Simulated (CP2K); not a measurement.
# Near-edge X-ray absorption of fluoroacetonitrile by TDDFT, part 2 of 3

Wanted: line positions and strengths at the C K and N K edges of fluoroacetonitrile.

CP2K 2026.2; core excitations of fluoroacetonitrile by linear-response TDDFT with core-valence separation.

So far. Step 2 (Relaxing the start structure): The optimisation converged. Bond lengths (Å): N1–C2 1.163, C2–C3 1.463, C3–F4 1.402, C–H 1.100. Step 4 (GW2X correction, C K edge): Against PBEh(45%) in aug-cc-pVTZ, the leading lines move by +5.35 eV (C2, to 287.02) and +5.63 eV (C3, to 290.28).

### Step 5. N K edge, PBEh(45%), aug-cc-pVTZ

Level of this step: core excitations by linear-response TDDFT with core-valence separation, all-electron GAPW, PBEh(45%) (CP2K).

One atom of each bonding pattern is excited: N1 (bonded to C).

The input, run.inp:

```
&GLOBAL
  PROJECT mol
  RUN_TYPE ENERGY
  PRINT_LEVEL LOW
  PREFERRED_DIAG_LIBRARY SCALAPACK
&END GLOBAL
&FORCE_EVAL
  &DFT
    BASIS_SET_FILE_NAME EMSL_BASIS_SETS
    POTENTIAL_FILE_NAME POTENTIAL
    AUTO_BASIS RI_XAS MEDIUM
    CHARGE 0
    &MGRID
      CUTOFF 300
      REL_CUTOFF 50
      NGRIDS 5
    &END MGRID
    &QS
      METHOD GAPW
    &END QS
    &POISSON
      PERIODIC NONE
      PSOLVER WAVELET
    &END POISSON
    &SCF
      SCF_GUESS RESTART
      EPS_SCF 1.0E-07
      MAX_SCF 60
    &END SCF
    &XC
      &XC_FUNCTIONAL
        &HYB_GGA_XC_PBEH
          _BETA 0.45
        &END HYB_GGA_XC_PBEH
      &END XC_FUNCTIONAL
      &HF
        FRACTION 0.45
        &MEMORY
          MAX_MEMORY 4800
        &END MEMORY
      &END HF
    &END XC
    &XAS_TDP
      &DONOR_STATES
        DEFINE_EXCITED BY_INDEX
        ATOM_LIST 1
        STATE_TYPES 1s
        N_SEARCH 4
        LOCALIZE
      &END DONOR_STATES
      TAMM_DANCOFF T
      N_EXCITED 30
      GRID N 150 200
      &KERNEL
        RI_REGION 3
        &XC_FUNCTIONAL
          &HYB_GGA_XC_PBEH
            _BETA 0.45
          &END HYB_GGA_XC_PBEH
        &END XC_FUNCTIONAL
        &EXACT_EXCHANGE
          FRACTION 0.45
        &END EXACT_EXCHANGE
      &END KERNEL
    &END XAS_TDP
    &LOCALIZE
    &END LOCALIZE
  &END DFT
  &SUBSYS
    &CELL
      ABC 12 12 12
      PERIODIC NONE
    &END CELL
    &TOPOLOGY
      &CENTER_COORDINATES
      &END CENTER_COORDINATES
    &END TOPOLOGY
    &COORD
      N     2.148267    0.116848   -0.008736
      C     0.989458    0.019353   -0.002993
      C    -0.470110   -0.086536    0.008563
      F    -1.038759    1.185351   -0.147835
      H    -0.813830   -0.505876    0.966119
      H    -0.815026   -0.729140   -0.815119
    &END COORD
    &KIND N
      BASIS_SET aug-cc-pVTZ
      POTENTIAL ALL
    &END KIND
    &KIND C
      BASIS_SET aug-cc-pVTZ
      POTENTIAL ALL
    &END KIND
    &KIND F
      BASIS_SET aug-cc-pVTZ
      POTENTIAL ALL
    &END KIND
    &KIND H
      BASIS_SET aug-cc-pVTZ
      POTENTIAL ALL
    &END KIND
  &END SUBSYS
&END FORCE_EVAL
```

Launch:

```
> OMP_NUM_THREADS=2 cp2k.psmp -i run.inp -o run.out
```

Numbers of over 12 decimals in the logs are rounded to 6 here.

What it wrote:

```text
 [... SCF ...]
 Total energy:                                              -231.811263
 [...]
  # Start of calculations for donor state of type 1s for atom   1 of kind N
    The following localized MO(s) have been associated with the donor state(s)
    based on the overlap with the components of a minimal STO basis:
                                             Spin   MO index     overlap(sum)
                                                1          2          1.00658
    The next best overlap for spin 1 is 0.00000 for MO with index    1
    Mulliken population analysis retricted to the associated MO(s) yields:
                                                  Spin  MO index     charge
                                                     1         2      1.008
    Calculations done:
    First singlet XAS excitation energy (eV):                394.737592
  !===========================================================================!
  !     End of TDDFPT driven X-rays absorption spectroscopy calculations      !
  !===========================================================================!
 ENERGY| Total FORCE_EVAL ( QS ) energy [hartree]           -231.811263
```

Elapsed: 33 s, on 2 threads of Arm Neoverse V1, shared host; peak memory 2.8 GiB; 58 s of CPU time.

230 basis functions. The leading line of an atom is its first one with 35 % of the strongest within 2.5 eV of its lowest line over the strength cut. The first lines with a strength over 0.0015, states within 0.01 eV together:

| atom | energy (eV) | states | strength, one atom |
| --- | --- | --- | --- |
| N1 (bonded to C) | 394.74 | 1 | 0.0575 |
|  | 395.48 | 1 | 0.0568 |
|  | 401.24 | 1 | 0.0070 |
|  | 401.36 | 1 | 0.0019 |
|  | 401.57 | 1 | 0.0036 |
|  | 402.32 | 2 | 0.0017 |
|  | 403.02 | 1 | 0.0030 |

On this uncorrected scale the thresholds (GW2X ionisation energy less its shift, from the run below) lie at N1 401.0 eV; lines above them are discretised continuum.

Broadened with Gaussians of full width 0.5 eV, alike atoms added (oscillator strength per eV; rows of zeros left out):

| E (eV) | sum |
| --- | --- |
| 394.25 | 0.008 |
| 394.50 | 0.058 |
| 394.75 | 0.108 |
| 395.00 | 0.059 |
| 395.25 | 0.064 |
| 395.50 | 0.106 |
| 395.75 | 0.049 |
| 396.00 | 0.006 |
| 398.75 | 0.001 |
| 399.00 | 0.002 |
| 399.25 | 0.001 |
| 400.00 | 0.002 |
| 400.25 | 0.003 |
| 400.50 | 0.002 |
| 400.75 | 0.002 |
| 401.00 | 0.009 |
| 401.25 | 0.020 |
| 401.50 | 0.017 |
| 401.75 | 0.007 |
| 402.00 | 0.002 |
| 402.25 | 0.003 |
| 402.50 | 0.003 |
| 402.75 | 0.003 |
| 403.00 | 0.008 |
| 403.25 | 0.015 |
| 403.50 | 0.021 |
| 403.75 | 0.017 |
| 404.00 | 0.014 |
| 404.25 | 0.005 |
| 405.00 | 0.002 |
| 405.25 | 0.010 |
| 405.50 | 0.016 |
| 405.75 | 0.008 |
| 406.00 | 0.003 |
| 406.25 | 0.004 |
| 406.50 | 0.003 |
| 406.75 | 0.002 |
| 407.00 | 0.001 |
| 407.25 | 0.001 |
| 407.50 | 0.003 |
| 407.75 | 0.009 |

### Step 6. GW2X correction, N K edge

Changed: GW2X switched on. The orbitals of the earlier run with this functional and basis are copied in, so most of the SCF is skipped.

Changes to run.inp since step 5:

```diff
@@ -64,2 +64,4 @@
       &END KERNEL
+      &GW2X
+      &END GW2X
     &END XAS_TDP
```

What it wrote:

```text
 [... SCF ...]
 Total energy:                                              -231.811263
 [...]
  # Start of calculations for donor state of type 1s for atom   1 of kind N
    The following localized MO(s) have been associated with the donor state(s)
    based on the overlap with the components of a minimal STO basis:
                                             Spin   MO index     overlap(sum)
                                                1          2          1.00658
[...]
4                       -0.000015
      Final GW2X shift for this donor MO (eV):   3.834304
    Calculations done:
    First singlet XAS excitation energy (eV):                398.571896
    Ionization potentials for XPS (GW2X):                    404.880851
  !===========================================================================!
  !     End of TDDFPT driven X-rays absorption spectroscopy calculations      !
  !===========================================================================!
 ENERGY| Total FORCE_EVAL ( QS ) energy [hartree]           -230.835251
```

It took 36 s on 2 threads; peak memory 3.1 GiB; 63 s of CPU time.

The closing ENERGY line (-230.835 Ha) differs from the SCF total energy (-231.811 Ha); it is printed after the GW2X step and isn't used here.

Against PBEh(45%) in aug-cc-pVTZ, the leading line moves by +3.83 eV, to 398.57 eV.

| atom | GW2X shift (eV) | core ionisation energy (eV) | leading line (eV) | term value (eV) |
| --- | --- | --- | --- | --- |
| N1 | 3.83 | 404.88 | 398.57 | 6.31 |

### Step 7. Another functional, C K edge

Changed: functional from PBEh(45%) to BHandHLYP.

The input, run.inp:

```
&GLOBAL
  PROJECT mol
  RUN_TYPE ENERGY
  PRINT_LEVEL LOW
  PREFERRED_DIAG_LIBRARY SCALAPACK
&END GLOBAL
&FORCE_EVAL
  &DFT
    BASIS_SET_FILE_NAME EMSL_BASIS_SETS
    POTENTIAL_FILE_NAME POTENTIAL
    AUTO_BASIS RI_XAS MEDIUM
    CHARGE 0
    &MGRID
      CUTOFF 300
      REL_CUTOFF 50
      NGRIDS 5
    &END MGRID
    &QS
      METHOD GAPW
    &END QS
    &POISSON
      PERIODIC NONE
      PSOLVER WAVELET
    &END POISSON
    &SCF
      SCF_GUESS ATOMIC
      EPS_SCF 1.0E-07
      MAX_SCF 60
    &END SCF
    &XC
      &XC_FUNCTIONAL
        &HYB_GGA_XC_BHANDHLYP
        &END HYB_GGA_XC_BHANDHLYP
      &END XC_FUNCTIONAL
      &HF
        FRACTION 0.5
        &MEMORY
          MAX_MEMORY 4800
        &END MEMORY
      &END HF
    &END XC
    &XAS_TDP
      &DONOR_STATES
        DEFINE_EXCITED BY_INDEX
        ATOM_LIST 2 3
        STATE_TYPES 1s 1s
        N_SEARCH 4
        LOCALIZE
      &END DONOR_STATES
      TAMM_DANCOFF T
      N_EXCITED 30
      GRID C 150 200
      &KERNEL
        RI_REGION 3
        &XC_FUNCTIONAL
          &HYB_GGA_XC_BHANDHLYP
          &END HYB_GGA_XC_BHANDHLYP
        &END XC_FUNCTIONAL
        &EXACT_EXCHANGE
          FRACTION 0.5
        &END EXACT_EXCHANGE
      &END KERNEL
    &END XAS_TDP
    &LOCALIZE
    &END LOCALIZE
  &END DFT
  &SUBSYS
    &CELL
      ABC 12 12 12
      PERIODIC NONE
    &END CELL
    &TOPOLOGY
      &CENTER_COORDINATES
      &END CENTER_COORDINATES
    &END TOPOLOGY
    &COORD
      N     2.148267    0.116848   -0.008736
      C     0.989458    0.019353   -0.002993
      C    -0.470110   -0.086536    0.008563
      F    -1.038759    1.185351   -0.147835
      H    -0.813830   -0.505876    0.966119
      H    -0.815026   -0.729140   -0.815119
    &END COORD
    &KIND N
      BASIS_SET aug-cc-pVTZ
      POTENTIAL ALL
    &END KIND
    &KIND C
      BASIS_SET aug-cc-pVTZ
      POTENTIAL ALL
    &END KIND
    &KIND F
      BASIS_SET aug-cc-pVTZ
      POTENTIAL ALL
    &END KIND
    &KIND H
      BASIS_SET aug-cc-pVTZ
      POTENTIAL ALL
    &END KIND
  &END SUBSYS
&END FORCE_EVAL
```

What it wrote:

```text
 [... SCF ...]
 Total energy:                                              -231.944553
 [...]
  # Start of calculations for donor state of type 1s for atom   2 of kind C
    The following localized MO(s) have been associated with the donor state(s)
    based on the overlap with the components of a minimal STO basis:
                                             Spin   MO index     overlap(sum)
                                                1          4          1.00805
[...]
Mulliken population analysis retricted to the associated MO(s) yields:
                                                  Spin  MO index     charge
                                                     1         3      1.001
    Calculations done:
    First singlet XAS excitation energy (eV):                286.714137
  !===========================================================================!
  !     End of TDDFPT driven X-rays absorption spectroscopy calculations      !
  !===========================================================================!
 ENERGY| Total FORCE_EVAL ( QS ) energy [hartree]           -231.944553
```

The job ended after 94 s (2 threads; peak memory 2.9 GiB; 2.8 min of CPU time).

Against PBEh(45%) in aug-cc-pVTZ, the leading lines move by +1.97 eV (C2, to 283.64) and +2.06 eV (C3, to 286.71); the strength of C2's goes from 0.0459 to 0.0504. The next line of C2 over the strength cut lies 0.39 eV higher, against 0.46.

### Step 8. Another functional, N K edge

Changed: functional from PBEh(45%) to PBE.

Changes to run.inp since step 5:

```diff
@@ -25,3 +25,3 @@
     &SCF
-      SCF_GUESS RESTART
+      SCF_GUESS ATOMIC
       EPS_SCF 1.0E-07
@@ -31,12 +31,5 @@
       &XC_FUNCTIONAL
-        &HYB_GGA_XC_PBEH
-          _BETA 0.45
-        &END HYB_GGA_XC_PBEH
+        &PBE
+        &END PBE
       &END XC_FUNCTIONAL
-      &HF
-        FRACTION 0.45
-        &MEMORY
-          MAX_MEMORY 4800
-        &END MEMORY
-      &END HF
     &END XC
@@ -56,9 +49,5 @@
         &XC_FUNCTIONAL
-          &HYB_GGA_XC_PBEH
-            _BETA 0.45
-          &END HYB_GGA_XC_PBEH
+          &PBE
+          &END PBE
         &END XC_FUNCTIONAL
-        &EXACT_EXCHANGE
-          FRACTION 0.45
-        &END EXACT_EXCHANGE
       &END KERNEL
```

What it wrote:

```text
 [... SCF ...]
 Total energy:                                              -231.808029
 [...]
  # Start of calculations for donor state of type 1s for atom   1 of kind N
    The following localized MO(s) have been associated with the donor state(s)
    based on the overlap with the components of a minimal STO basis:
                                             Spin   MO index     overlap(sum)
                                                1          2          1.01144
    The next best overlap for spin 1 is 0.00000 for MO with index    1
    Mulliken population analysis retricted to the associated MO(s) yields:
                                                  Spin  MO index     charge
                                                     1         2      1.013
    Calculations done:
    First singlet XAS excitation energy (eV):                379.509439
  !===========================================================================!
  !     End of TDDFPT driven X-rays absorption spectroscopy calculations      !
  !===========================================================================!
 ENERGY| Total FORCE_EVAL ( QS ) energy [hartree]           -231.808029
```

Wall time 96 s (2 threads); peak memory 1.1 GiB.

For N1 the rule picks another line of the list in the two runs, so no shift is given.

### Step 9. Another basis, C K edge

Changed: basis from aug-cc-pVTZ to aug-pc-1.

The input, run.inp:

```
&GLOBAL
  PROJECT mol
  RUN_TYPE ENERGY
  PRINT_LEVEL LOW
  PREFERRED_DIAG_LIBRARY SCALAPACK
&END GLOBAL
&FORCE_EVAL
  &DFT
    BASIS_SET_FILE_NAME EMSL_BASIS_SETS
    POTENTIAL_FILE_NAME POTENTIAL
    AUTO_BASIS RI_XAS MEDIUM
    CHARGE 0
    &MGRID
      CUTOFF 300
      REL_CUTOFF 50
      NGRIDS 5
    &END MGRID
    &QS
      METHOD GAPW
    &END QS
    &POISSON
      PERIODIC NONE
      PSOLVER WAVELET
    &END POISSON
    &SCF
      SCF_GUESS ATOMIC
      EPS_SCF 1.0E-07
      MAX_SCF 60
    &END SCF
    &XC
      &XC_FUNCTIONAL
        &HYB_GGA_XC_PBEH
          _BETA 0.45
        &END HYB_GGA_XC_PBEH
      &END XC_FUNCTIONAL
      &HF
        FRACTION 0.45
        &MEMORY
          MAX_MEMORY 4800
        &END MEMORY
      &END HF
    &END XC
    &XAS_TDP
      &DONOR_STATES
        DEFINE_EXCITED BY_INDEX
        ATOM_LIST 2 3
        STATE_TYPES 1s 1s
        N_SEARCH 4
        LOCALIZE
      &END DONOR_STATES
      TAMM_DANCOFF T
      N_EXCITED 30
      GRID C 150 200
      &KERNEL
        RI_REGION 3
        &XC_FUNCTIONAL
          &HYB_GGA_XC_PBEH
            _BETA 0.45
          &END HYB_GGA_XC_PBEH
        &END XC_FUNCTIONAL
        &EXACT_EXCHANGE
          FRACTION 0.45
        &END EXACT_EXCHANGE
      &END KERNEL
    &END XAS_TDP
    &LOCALIZE
    &END LOCALIZE
  &END DFT
  &SUBSYS
    &CELL
      ABC 12 12 12
      PERIODIC NONE
    &END CELL
    &TOPOLOGY
      &CENTER_COORDINATES
      &END CENTER_COORDINATES
    &END TOPOLOGY
    &COORD
      N     2.148267    0.116848   -0.008736
      C     0.989458    0.019353   -0.002993
      C    -0.470110   -0.086536    0.008563
      F    -1.038759    1.185351   -0.147835
      H    -0.813830   -0.505876    0.966119
      H    -0.815026   -0.729140   -0.815119
    &END COORD
    &KIND N
      BASIS_SET aug-pc-1
      POTENTIAL ALL
    &END KIND
    &KIND C
      BASIS_SET aug-pc-1
      POTENTIAL ALL
    &END KIND
    &KIND F
      BASIS_SET aug-pc-1
      POTENTIAL ALL
    &END KIND
    &KIND H
      BASIS_SET aug-pc-1
      POTENTIAL ALL
    &END KIND
  &END SUBSYS
&END FORCE_EVAL
```

What it wrote:

```text
 [... SCF ...]
 Total energy:                                              -231.689555
 [...]
  # Start of calculations for donor state of type 1s for atom   2 of kind C
    The following localized MO(s) have been associated with the donor state(s)
    based on the overlap with the components of a minimal STO basis:
                                             Spin   MO index     overlap(sum)
                                                1          4          0.99332
[...]
Mulliken population analysis retricted to the associated MO(s) yields:
                                                  Spin  MO index     charge
                                                     1         3      0.997
    Calculations done:
    First singlet XAS excitation energy (eV):                284.664374
  !===========================================================================!
  !     End of TDDFPT driven X-rays absorption spectroscopy calculations      !
  !===========================================================================!
 ENERGY| Total FORCE_EVAL ( QS ) energy [hartree]           -231.689555
```

Wall time 45 s (2 threads); peak memory 1.2 GiB.

Against PBEh(45%) in aug-cc-pVTZ, the leading lines move by +0.09 eV (C2, to 281.76) and +0.01 eV (C3, to 284.66).

| atom | energy (eV) | states | strength, one atom |
| --- | --- | --- | --- |
| C2 (bonded to C and N) | 281.76 | 1 | 0.0474 |
|  | 282.22 | 1 | 0.0600 |
|  | 286.35 | 1 | 0.0135 |
|  | 287.26 | 1 | 0.0069 |
| C3 (bonded to C, F and 2 H) | 284.66 | 1 | 0.0425 |
|  | 286.86 | 1 | 0.0149 |
|  | 287.00 | 1 | 0.0031 |
|  | 288.14 | 1 | 0.0178 |

[end of part 2 of 3]

[Banner, clock and machine lines of the logs are left out without a mark of their own.]

[Logs are printed without paths, hosts, clocks, repeated set-up lines and the standing remarks that a program may print on its own settings, such as how far it seeks lower states.]

[Hosts, paths, dates, database ids (printed as entryN), source tags and the programs' standing remarks are cut or masked in the printed files.]
